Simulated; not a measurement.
# What AlP (model cell, started as CsCl type) distorts into, part 3 of 3

Which phase does AlP (model cell, started as CsCl type) fall into along its unstable mode, and how much energy does it gain?

DFT PBE, scalar-relativistic, plane waves, PAW.

So far. Step 5 (Energy along the mode, all amplitudes (two of the runs …): The lowest of the steps tried is at 0.45 Å, 106 meV/atom below the parent; the bottom of the well need not coincide with a step. Step 7 (The new phase in its own primitive cell): The largest force component left is 0.063 meV/Å and the pressure is -0.001 GPa, within the tolerances set. The cell now holds 16.05 Å³/atom. The relaxed cell has a, b, c = 6.546, 13.558, 2.894 Å (conventional setting).

The structure was built from a prototype and need not be the compound's stable phase.

## Step 8: Modes of the new phase, k-mesh 6×6×12

A relaxed structure may still be a saddle point, so its zone-centre modes are computed. No field response is asked, since the mesh shows no gap.

Contents of input.yaml:

```yaml
crystal:
  lattice:
    - [3.2728443782, -6.7789352413, 0.0]
    - [3.2728443782, 6.7789352413, 0.0]
    - [0.0, 0.0, 2.8937322022]
  atoms:
    - { symbol: Al, position: [0.25, 0.25, 0.0] }
    - { symbol: Al, position: [0.75, 0.75, 0.0] }
    - { symbol: Al, position: [0.5, 0.0, 0.0] }
    - { symbol: Al, position: [0.0, 0.5, 0.0] }
    - { symbol: P, position: [0.8776135786, 0.1223864214, 0.7188882735] }
    - { symbol: P, position: [0.3776135786, 0.6223864214, 0.2811117265] }
    - { symbol: P, position: [0.1223864214, 0.8776135786, 0.2811117265] }
    - { symbol: P, position: [0.6223864214, 0.3776135786, 0.7188882735] }
kpoints:
  mp_grid: { grid: [6, 6, 12] }
hamiltonian:
  xc: pbe
scf:
  occupations: { method: methfessel_paxton, width: 0.15 }
output:
  eigenvalues: true
phonons:
  method: dfpt
```

Started as:

```
> dft run input.yaml --threads 4 --pin off --max-ram 7168MiB --backend cpu --events-out ev --progress --plain --runs-dir out
```

Numbers of over 12 decimals in the logs are rounded to 6 here.

Log:

```text
[...]
Crystal: 8 atoms, lattice volume = 128.403 Å³
Basis set: ecut = 420 eV, 2501 PW (Γ), exchange–correlation on 108×108×40 points (8 copies of the dense FFT grid, shifted against one another)
Bands: 24, of which v1, the nominal top of the filled ones, is band 16 counted from 1 (15 counted from 0)
Symmetry: 8 space group operations
k-points: 220 of 432 (irreducible under 1 space group operation, time reversal used)
[...]
SCF iter   1: F=—  HF=-5173.308876 eV  |F-HF|=—  |Δ(HF+E_count)|=         —  Δρ=2.55e-3  dr2=8.78e-3  ethr=1.77e-3  ⟨swp⟩=8.1  Hψ=33336  notcnv=0
[...]
SCF iter   9: F=-5173.308576 eV  HF=-5173.308576 eV  |F-HF|=9.09e-13  |Δ(HF+E_count)|=  2.73e-12  S|Δr|=    0.00e0  Δρ=1.50e-8  dr2=3.16e-13  ethr=1.00e-12  ⟨swp⟩=10.7  Hψ=26549  notcnv=0
SCF 1 converged in 9 iterations: F = -5173.308576 eV  dr2 = 3.16e-13
[...]
DFPT response loops at Γ: preconditioner auto → Kerker (q_TF=auto, 2.164 Å⁻¹) (partly filled bands, converged f_vac=0.000); β = 1.00, the filter's whole step (`scf.mixing.beta` (0.50) is not read by the response loops under this deck's `scf.mixing.preconditioner`; to damp them name `kerker` or `kerker_dos`, under which they read `scf.mixing.beta`, and type it under 1.00, their step now; both keys bind the ground state too); Broyden in place of MSR1
SCF converged after 9 iterations
[...]
Free energy (F): -5173.308576 eV
[...]
Internal energy: -5173.312044 eV  (E = F + TS)
E sigma→0 (E₀):  -5173.309443 eV
Entropy (-TS):   0.003468 eV (0.434 meV/atom)
Fermi energy:    8.921066 eV
[...]
--- Band table (eV; the first three rows and the last of 220) ---
  k-point 0: bands = [... 12 lower, 7.3669, 8.1810, 8.1956, 10.5671, 11.1586, 11.4528, 11.9332, 11.9605, ... 4 higher]
  k-point 1: bands = [... 12 lower, 7.4733, 8.2076, 8.2892, 9.2308, 10.4793, 11.0091, 11.0672, 11.3062, ... 4 higher]
  k-point 2: bands = [... 12 lower, 7.6325, 7.7734, 8.2439, 8.4393, 8.6643, 9.2326, 9.5099, 11.6116, ... 4 higher]
  k-point 219: bands = [... 12 lower, 5.7652, 6.2949, 6.4041, 6.4708, 8.0128, 8.3169, 8.9308, 8.9390, ... 4 higher]
--- Phonons (Γ-DFPT): 9 representative perturbations + reference, on 220 of 432 k-points (Σ response iterations 27) ---
  k mesh reduced under 1 symmetry operation, with k and −k counted as one. Each operation leaves every solved perturbation unchanged. A smaller set is not used because it would not reduce the number of displacements times k-points to solve
  ASR residual: 8.350e-5 → 0.000e0 eV/Å²; symmetrization residual: 1.415e-6 eV/Å²
  ASR residual per site (eV/Å²): 6.05e-5 6.05e-5 8.35e-5 8.35e-5 4.36e-6 4.36e-6 4.36e-6 4.36e-6
  Γ frequencies (cm⁻¹): -78.25 -48.39 -40.16 0.00 0.00 0.00 49.78 67.86 121.11 165.50 175.67 179.36 222.42 225.76 238.60 249.89 279.02 287.70 293.92 312.16 328.34 335.22 349.20 362.75
  non-analytic LO–TO correction: not included (Born effective charges unavailable; polar crystals: no LO–TO splitting at Γ)
```

It took 2.6 min on 4 threads of Arm Neoverse V2, shared host; peak memory 2.6 GiB; 10 min of CPU time.

This step gave:

- sum-rule residual before enforcement: 8.35e-5 eV/Å²
- point group: mmm
- highest optical mode at the zone centre (no LO-TO term): 362.8 cm⁻¹
- lowest optical zone-centre mode: -78.25 cm⁻¹

Patterns of degenerate modes are one choice out of their space. The modes at Γ (shares of kinetic energy by element, %) (negative means imaginary):

```tsv
mode	frequency (cm⁻¹)	symmetry	Al %	P %
1	-78.2	B3u	96	4
2	-48.4	B1g	79	21
3	-40.2	B1u	92	8
4	0.0	acoustic	47	53
5	0.0	acoustic	47	53
6	0.0	acoustic	47	53
7	49.8	B1u	60	40
8	67.9	B3g	10	90
9	121.1	B2u	7	93
10	165.5	Ag	0	100
11	175.7	B2g	57	43
12	179.4	Au	70	30
13	222.4	B1g	21	79
14	225.8	B3g	34	66
15	238.6	B3u	98	2
16	249.9	B1u	57	43
17	279.0	Ag	0	100
18	287.7	B2u	57	43
19	293.9	B3u	59	41
20	312.2	Au	30	70
21	328.3	B1u	45	55
22	335.2	B2g	43	57
23	349.2	B3g	56	44
24	362.8	B2u	89	11
```

Displacements in mode 1 (-78.2 cm⁻¹), the largest set to 1:
```
Al1 -0.08  0.00  0.00
Al2 -0.08  0.00  0.00
Al3  0.41  0.00  1.00
Al4  0.41  0.00 -1.00
P5  -0.14  0.00  0.00
P6  -0.14  0.00  0.00
P7  -0.14  0.00  0.00
P8  -0.14  0.00  0.00
```

Displacements in mode 9 (121.1 cm⁻¹), the largest set to 1:
```
Al1  0.00  0.32  0.00
Al2  0.00  0.32  0.00
Al3  0.00 -0.28  0.00
Al4  0.00 -0.28  0.00
P5   0.00 -0.02 -1.00
P6   0.00 -0.02  1.00
P7   0.00 -0.02 -1.00
P8   0.00 -0.02  1.00
```

Before it was imposed, the acoustic sum rule was missed by 8.4e-5 eV/Å². Small misses are needed for a sound result but don't prove that mesh and cutoff are converged. The lowest optical mode is imaginary, 78.2i cm⁻¹, so the energy falls along it.

## Step 9: The phases reached

The phases reached along the modes that were followed are set side by side.

Energies are those of the first relaxation, on the mesh of the frozen mode; space group, volume and gap are those of the last relaxation. Phases, by row:

```tsv
mode frozen in	space group	energy from parent (meV/atom)	volume (Å³/atom)	gap on mesh (eV)	lowest zone-centre optical mode (cm⁻¹)	largest shift (Å)
parent	Pm-3m	0	15.2	0	–	–
q = (0, -0.5, -0.5), 268i cm⁻¹	P4/nmm	-432.3	24.67	0.937	210.8	1.74
q = (0, 0.25, -0.5), 231i cm⁻¹	Cmme	-186.5	16.05	0	-78.2	0.646
```

## Step 10: Summary of results

* unstable mode of the parent: q = (0, 0.25, -0.5), 230i cm⁻¹
* depth at the lowest point sampled: 106 meV/atom
* largest atomic shift at that point: 0.45 Å
* space group reached (within 0.01 Å): Cmme
* energy gained over the parent (first relaxation, on the mesh of the frozen mode): 186 meV/atom
* volume per atom, phase reached: 16.1 Å³
* lowest optical zone-centre mode, phase reached: -78.2 cm⁻¹
* highest optical mode at the zone centre (no LO-TO term), phase reached: 363 cm⁻¹

In words: Along this mode the structure falls into Cmme, 186 meV/atom below the parent. At the parent's cell the well is 106.2 meV/atom deep on the steps tried, with its lowest point at a shift of 0.45 Å. Relaxing atoms and cell changes the gain by +80.25 meV/atom against the lowest step (energies at zero smearing). The new phase still has an imaginary mode at the zone centre of its cell, so it is a saddle point on the way to a lower structure. Of the 2 patterns followed to their end from this parent, this one ends 246 meV/atom above the lowest, P4/nmm. Each path keeps the symmetry of its pattern, so a lower phase may lie along a pattern not tried. With no gap, or one that is small against the smearing, the frequencies hang on the k mesh and the smearing, most of all near Kohn anomalies. The starting cell was built on a prototype and not taken from a measurement, so the phase need not exist.

[Logs are printed without paths, hosts, clocks, repeated set-up lines and the standing remarks that a program may print on its own settings, such as how far it seeks lower states.]

[Hosts, paths, dates, database ids (printed as entryN), source tags and the programs' standing remarks are cut or masked in the printed files.]
